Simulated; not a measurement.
## Simulated STM of 1T-SrCl2, 2 layers, AA

Wanted: filled- and empty-state images of 1T-SrCl2, 2 layers, AA.

Program: an electronic-structure code. Level of theory: plane-wave DFT, LDA, built-in PAW, in the first sound run; inputs show where later runs differ. Results are calculated unless marked as measured.

Most raw output is cut from this account.

### 1. The starting structure

The cell holds 6 atoms: 4 Cl and 2 Sr. Cell: a = 4.008 Å, b = 4.008 Å, c = 51.042 Å, α = 90.0°, β = 90.0°, γ = 120.0°. Vacuum lies along c.

### 2. Relaxing the slab

The starting cell is a guess, so the in-plane lattice and the atoms are relaxed first, with the slab cut off from its images along the normal.

input.yaml reads:

```yaml
crystal:
  lattice:
    - [4.008065, 0.0, 0.0]
    - [-2.0040325, 3.47108611, 0.0]
    - [0.0, 0.0, 51.0416938225]
  atoms:
    - { symbol: Cl, position: [0.6666666667, 0.3333333333, 0.4016324394] }
    - { symbol: Sr, position: [0.0, 0.0, 0.4356325543] }
    - { symbol: Cl, position: [0.3333333333, 0.6666666667, 0.4696326692] }
    - { symbol: Cl, position: [0.6666666667, 0.3333333333, 0.5303673308] }
    - { symbol: Sr, position: [0.0, 0.0, 0.5643674457] }
    - { symbol: Cl, position: [0.3333333333, 0.6666666667, 0.5983675606] }
  periodic: [true, true, false]
kpoints:
  mp_grid: { grid: [8, 8, 1] }
hamiltonian:
  xc: lda
scf:
  occupations: { method: fermi_dirac, width: 0.05 }
  convergence: { dr2_threshold: 1.0e-09 }
relax:
  f_tol: 0.015
  max_steps: 90
  cell: {}
output:
  write_potential: true
  write_density: true
  volumetric_format: npy
```

On the command line:

```sh
dft run input.yaml --threads 2 --pin off --max-ram 3072MiB --backend cpu --events-out ev --progress --plain --runs-dir out
```

Elapsed: 24 s, on 2 threads of AMD EPYC 9R45, shared host; peak memory 0.93 GiB; 46 s of CPU time.

The steps of the relaxation:

```
step  energy less that of the first step (eV)  largest force component (eV/Å)  volume (Å³)
   1                                   0.0000                          0.8325       710.11
   2                                  -0.3657                          0.1063       727.56
   3                                  -0.5034                          0.0295       763.40
   4                                  -0.5767                          0.0293       800.63
   5                                  -0.6028                          0.0293       817.86
   6                                  -0.6108                          0.0482       824.56
   7                                  -0.6121                          0.0036       822.71
  8*                                  -0.6138                          0.0036       822.71
```

Relaxation steps marked * repeat the geometry before them on a plane-wave basis chosen anew for their cell, so energy and pressure can jump there.

Forces are held to the 12 operations that the run works with; a distortion that breaks them can't arise in this run.

```csv
cell as run,before,after,change
a (Å),4.008,4.314,+7.6 %
b (Å),4.008,4.314,+7.6 %
```

The atoms that moved most (Å, along periodic axes as changes of fractional coordinates times the final cell, across vacuum about the mean position):

```
atom     dx     dy      dz  length
 Cl6  0.000  0.000  -0.952   0.952
 Cl1  0.000  0.000   0.952   0.952
 Sr5  0.000  0.000  -0.583   0.583
 Sr2  0.000  0.000   0.583   0.583
 Cl3  0.000  0.000   0.217   0.217
 Cl4  0.000  0.000  -0.217   0.217
```

The relaxed structure:

```xyz
6
Lattice="4.3142 0.0000 0.0000 -2.1571 3.7362 0.0000 0.0000 0.0000 51.0417" Properties=species:S:1:pos:R:3
Cl    2.1571    1.2454   21.4517
Sr    0.0000    0.0000   22.8186
Cl    0.0000    2.4908   24.1881
Cl    2.1571    1.2454   26.8536
Sr    0.0000    0.0000   28.2231
Cl    0.0000    2.4908   29.5900
```

Numbers from this step:

```yaml
gap_on_the_k_mesh: 5.331 eV
```

The lattice constant a goes from 4.008 to 4.314 Å.

### 3. Images and spectra

This step: plane-wave DFT, LDA, built-in PAW; Tersoff-Hamann images.

In the Tersoff-Hamann model the current follows the density of the states between the Fermi level and the bias, at the tip's place. That density is a faint tail, so the mesh is dense, empty bands are added and converged tightly, and narrow windows give the spectrum.

The cell differs from the one that the last finished run ended in (c 51.042 → 25.138 Å).

input.yaml reads:

```yaml
crystal:
  lattice:
    - [4.31416383, 0.0, 0.0]
    - [-2.157081915, 3.7361754728, 0.0]
    - [0.0, 0.0, 25.1382441833]
  atoms:
    - { symbol: Cl, position: [0.6666666667, 0.3333333333, 0.3381302186] }
    - { symbol: Sr, position: [0.0, 0.0, 0.3925029019] }
    - { symbol: Cl, position: [0.3333333333, 0.6666666667, 0.4469827938] }
    - { symbol: Cl, position: [0.6666666667, 0.3333333333, 0.5530172062] }
    - { symbol: Sr, position: [0.0, 0.0, 0.6074970981] }
    - { symbol: Cl, position: [0.3333333333, 0.6666666667, 0.6618697814] }
kpoints:
  mp_grid: { grid: [18, 18, 1] }
hamiltonian:
  xc: lda
scf:
  occupations: { method: fermi_dirac, width: 0.05 }
  convergence: { dr2_threshold: 1.0e-09 }
  n_extra_bands: 13
efield:
  axis: 3
  dipole_correction: true
  ramp_position: 0.97
  ramp_width: 0.06
output:
  band_densities:
    - { e_range: [-1.2, 0] }
    - { e_range: [-2.0, 0] }
    - { e_range: [-2.8, 0] }
    - { e_range: [0, 1.2] }
    - { e_range: [0, 2.0] }
    - { e_range: [0, 2.8] }
    - { e_range: [-3.0, -2.8] }
    - { e_range: [-2.8, -2.6] }
    - { e_range: [-2.6, -2.4] }
    - { e_range: [-2.4, -2.2] }
    - { e_range: [-2.2, -2.0] }
    - { e_range: [-2.0, -1.8] }
    - { e_range: [-1.8, -1.6] }
    - { e_range: [-1.6, -1.4] }
    - { e_range: [-1.4, -1.2] }
    - { e_range: [-1.2, -1.0] }
    - { e_range: [-1.0, -0.8] }
    - { e_range: [-0.8, -0.6] }
    - { e_range: [-0.6, -0.4] }
    - { e_range: [-0.4, -0.2] }
    - { e_range: [-0.2, 0.0] }
    - { e_range: [0.0, 0.2] }
    - { e_range: [0.2, 0.4] }
    - { e_range: [0.4, 0.6] }
    - { e_range: [0.6, 0.8] }
    - { e_range: [0.8, 1.0] }
    - { e_range: [1.0, 1.2] }
    - { e_range: [1.2, 1.4] }
    - { e_range: [1.4, 1.6] }
    - { e_range: [1.6, 1.8] }
    - { e_range: [1.8, 2.0] }
    - { e_range: [2.0, 2.2] }
    - { e_range: [2.2, 2.4] }
    - { e_range: [2.4, 2.6] }
    - { e_range: [2.6, 2.8] }
    - { e_range: [2.8, 3.0] }
  band_residual_tolerance: 0.0001
  dos: { projected: true, e_range: [-5, 4] }
  write_potential: true
  write_density: true
  volumetric_format: npy
```

Run time: 12 s. Hardware: 2 threads; peak memory 0.95 GiB; 23 s of CPU time.

This step gave:

```
dipole along the normal       : -4.02e-7 e·Å
decay constant at -2.8 V      : 1.464 Å⁻¹
decay constant at +2.8 V      : 0.7906 Å⁻¹
ionisation energy, upper face : 7.953 eV
electron affinity, upper face : 2.622 eV
```

Tip height over the top atom over a1 and a2. Constant current at the density 3.281e-05 e/Å^3, sample bias +2.8 V.

Ten even steps from '_' (2.41 Å) to '@' (2.62 Å), each cell a mean:
```
@@@@@@%%%%##**++++==--::....____....::--==++**####%%@@@@@@@@
@@@@%%%%##****++==--::....______....::--==++**##%%%%@@@@@@@@
%%%%%%##**++====--::..__________..::::--==++**##%%%%%%@@@@@@
%%####**++==--::....____________..::----==++**####%%%%%%%%%%
##**++++==--::....______________..::----==++****############
++++==--::::..__________________..::::--==++++**************
==----::....____________________..::::--====++++++****++++++
--::::..________________________....::----====++++++++======
::....__________________________....::::----==========----::
....____________________________....::::--------------::::::
....__________________________......::::::--------::::::::..
..................................::::::::::::::::::::::....
::::::::::::::::::::::::::::::::::::::::::::::::::::::::::::
------------------------::::::::::::::::::::::::::::::::::::
======++++++++========--------::::::::::::::::::::::------==
++++**********++++++======------::::::::::::::::------====++
**############****++++====------::::::::::::------====++++**
##%%%%%%%%%%####****++++==----::::::::::::----====++++****##
%%%%@@%%%%%%%%##****++====----::::::::::::--====++****####%%
@@@@@@@@@@%%%%##****++==----::::::::::::----==++****##%%%%@@
@@@@@@@@@@%%%%##**++====--::::......::::--==++****##%%%%@@@@
@@@@@@@@%%%%##****++==--::..........::----==++**##%%%%@@@@@@
```
Columns: a1 from 0 to 0.967; rows upwards: a2 from 0 to 0.967.

Tip height over the top atom over a1 and a2. Constant current at the density 3.362e-06 e/Å^3, sample bias +2.8 V.

Values in Å, 12 rows by 16 columns, each cell a mean:
```
4.018 4.016 4.012 4.008 4.003 3.999 3.995 3.993 3.994 3.997 4.000 4.005 4.010 4.014 4.017 4.018
4.014 4.011 4.008 4.003 3.999 3.996 3.993 3.993 3.995 3.998 4.002 4.006 4.010 4.014 4.015 4.015
4.008 4.005 4.002 3.998 3.995 3.992 3.992 3.993 3.995 3.998 4.002 4.005 4.008 4.010 4.011 4.010
4.002 3.999 3.996 3.994 3.992 3.991 3.991 3.993 3.995 3.998 4.000 4.002 4.004 4.005 4.005 4.004
3.996 3.995 3.993 3.992 3.991 3.991 3.992 3.993 3.994 3.996 3.997 3.998 3.998 3.998 3.998 3.997
3.993 3.993 3.993 3.993 3.993 3.993 3.993 3.993 3.993 3.994 3.993 3.994 3.994 3.994 3.994 3.994
3.995 3.996 3.997 3.998 3.997 3.997 3.995 3.994 3.992 3.991 3.990 3.989 3.990 3.990 3.992 3.993
3.999 4.001 4.002 4.002 4.001 3.999 3.997 3.994 3.992 3.989 3.988 3.988 3.989 3.991 3.994 3.996
4.006 4.007 4.008 4.007 4.005 4.002 3.998 3.995 3.991 3.989 3.988 3.989 3.992 3.995 3.999 4.002
4.012 4.013 4.013 4.011 4.007 4.003 3.999 3.995 3.991 3.990 3.990 3.993 3.996 4.000 4.005 4.009
4.017 4.017 4.015 4.012 4.008 4.003 3.998 3.995 3.992 3.992 3.994 3.997 4.002 4.007 4.011 4.015
4.019 4.018 4.015 4.011 4.006 4.002 3.997 3.994 3.993 3.994 3.997 4.002 4.007 4.011 4.015 4.018
```
Columns: a1 from 0 to 0.967; rows upwards: a2 from 0 to 0.967.

Tip height over the top atom over a1 and a2. Constant current at the density 1.390e-05 e/Å^3, sample bias -2.8 V.

Ten even steps from '0' (1.77 Å) to '9' (2.85 Å), each cell a mean:
```
001234556677777777776654432100
122345667778888888776655432100
234556778888888888877655432111
345667788999999988877655432122
456678889999999998877654332223
566788899999999988876654322234
567888999999999988776543322345
677889999999999888765543223345
678899999999998887665432223456
778899999999988876654322233456
778889999998887766543222234556
778888888888777654432111234556
677888888877766543221011234556
677777777776655432110001234456
666667666655543321000011233455
556666655544332211000111233445
445555444433222211111112223344
333333333322222222222222222333
222222222223333344433333222222
111111222334445555554443322211
000112233445556666655544332110
000123345566667776666554332100
```
Columns: a1 from 0 to 0.967; rows upwards: a2 from 0 to 0.967.

Tip height over the top atom over a1 and a2. Constant current at the density 1.710e-07 e/Å^3, sample bias -2.8 V.

Ten even steps from '0' (3.85 Å) to '9' (4.17 Å), each cell a mean:
```
000112334556666666554433211000
001223455667777776655433211000
112334566778888877665443211000
123455677888888887765433211011
234566788999999887765432211111
345667889999999887665432211122
455678899999999887654322111123
456788999999998876554321111233
566788999999988766543211112234
567788999998887655432111112234
567788888888776554321111112334
566778888777665433211000112344
556677777766544322100000112334
455666666554433211000000112334
444555554443322110000000112233
334444443332211100000000112223
233333322221111100000001111222
222222211111111111111111111111
111111111111122222222211111111
000000111122233333332222111100
000001112233344444433322211000
000011223344455555544332211000
```
Columns: a1 from 0 to 0.967; rows upwards: a2 from 0 to 0.967.

The density is 0 e/Å³ all over the map of a1 and a2.

The local density of states 4 A over the top atom by energy, zero at the Fermi level of the run, which the smearing sets inside the gap; values in e/(Å³ eV):

```
energy (eV)  mean over the cell  over Cl (atom 6)  over Sr (atom 5)
      -2.90              2.0e-6            4.9e-6            7.7e-7
      -2.70              8.6e-7            1.5e-6            5.7e-7
      -2.50                   0                 0                 0
      -2.30                   0                 0                 0
      -2.10                   0                 0                 0
      -1.90                   0                 0                 0
      -1.70                   0                 0                 0
      -1.50                   0                 0                 0
      -1.30                   0                 0                 0
      -1.10                   0                 0                 0
      -0.90                   0                 0                 0
      -0.70                   0                 0                 0
      -0.50                   0                 0                 0
      -0.30                   0                 0                 0
      -0.10                   0                 0                 0
       0.10                   0                 0                 0
       0.30                   0                 0                 0
       0.50                   0                 0                 0
       0.70                   0                 0                 0
       0.90                   0                 0                 0
       1.10                   0                 0                 0
       1.30                   0                 0                 0
       1.50                   0                 0                 0
       1.70                   0                 0                 0
       1.90                   0                 0                 0
       2.10                   0                 0                 0
       2.30                   0                 0                 0
       2.50              2.3e-6            2.3e-6            2.4e-6
       2.70              1.4e-5            1.4e-5            1.5e-5
       2.90              3.2e-5            3.1e-5            3.5e-5
```

States from -2.8 to 0 eV. Table of planar mean of the window's density by height over the top atom:

```
height over the top atom (Å)  planar mean of the window's density (e/Å³)
                        1.50                                      2.6e-4
                        1.75                                      1.3e-4
                        2.00                                      6.0e-5
                        2.25                                      2.9e-5
                        2.50                                      1.4e-5
                        2.75                                      6.7e-6
                        3.00                                      3.2e-6
                        3.25                                      1.5e-6
                        3.50                                      7.4e-7
                        3.75                                      3.6e-7
                        4.00                                      1.7e-7
                        4.25                                      8.2e-8
                        4.50                                      4.0e-8
                        4.75                                      1.9e-8
                        5.00                                      9.2e-9
                        5.25                                      4.4e-9
                        5.50                                      2.1e-9
                        5.75                                      1.0e-9
                        6.00                                     4.9e-10
                        6.25                                     2.4e-10
                        6.50                                     1.1e-10
                        6.75                                     5.5e-11
                        7.00                                     2.6e-11
```

Projected DOS per atom over height of the atomic layer and energy from the Fermi level. Layers: Cl Sr Cl Cl Sr Cl from below.

Values in states/eV, 22 rows by 6 columns, each cell a mean:
```
0.04 0.24 0.05 0.05 0.24 0.04
0.05 0.31 0.05 0.05 0.31 0.05
0.03 0.22 0.03 0.03 0.22 0.03
0.00 0.03 0.00 0.00 0.03 0.00
0.00 0.00 0.00 0.00 0.00 0.00
0.00 0.00 0.00 0.00 0.00 0.00
0.00 0.00 0.00 0.00 0.00 0.00
0.00 0.00 0.00 0.00 0.00 0.00
0.00 0.00 0.00 0.00 0.00 0.00
0.00 0.00 0.00 0.00 0.00 0.00
0.00 0.00 0.00 0.00 0.00 0.00
0.00 0.00 0.00 0.00 0.00 0.00
0.00 0.00 0.00 0.00 0.00 0.00
0.00 0.00 0.00 0.00 0.00 0.00
0.00 0.00 0.00 0.00 0.00 0.00
0.00 0.00 0.00 0.00 0.00 0.00
0.84 0.01 1.34 1.34 0.01 0.84
2.76 0.06 3.98 3.98 0.06 2.76
4.35 0.09 1.88 1.88 0.09 4.35
3.97 0.13 3.08 3.08 0.13 3.97
1.79 0.34 3.23 3.23 0.34 1.79
0.36 0.11 0.57 0.57 0.11 0.36
```
Columns: height of the atomic layer (Å) from 8.5 to 16.6 (not evenly spaced); rows upwards: energy from the Fermi level (eV) from -4.97 to 3.92.

(Part 1 of 2 ends here.)

[Logs are printed without paths, hosts, clocks, repeated set-up lines and the standing remarks that a program may print on its own settings, such as how far it seeks lower states.]

[Hosts, paths, dates, database ids (printed as entryN), source tags and the programs' standing remarks are cut or masked in the printed files.]
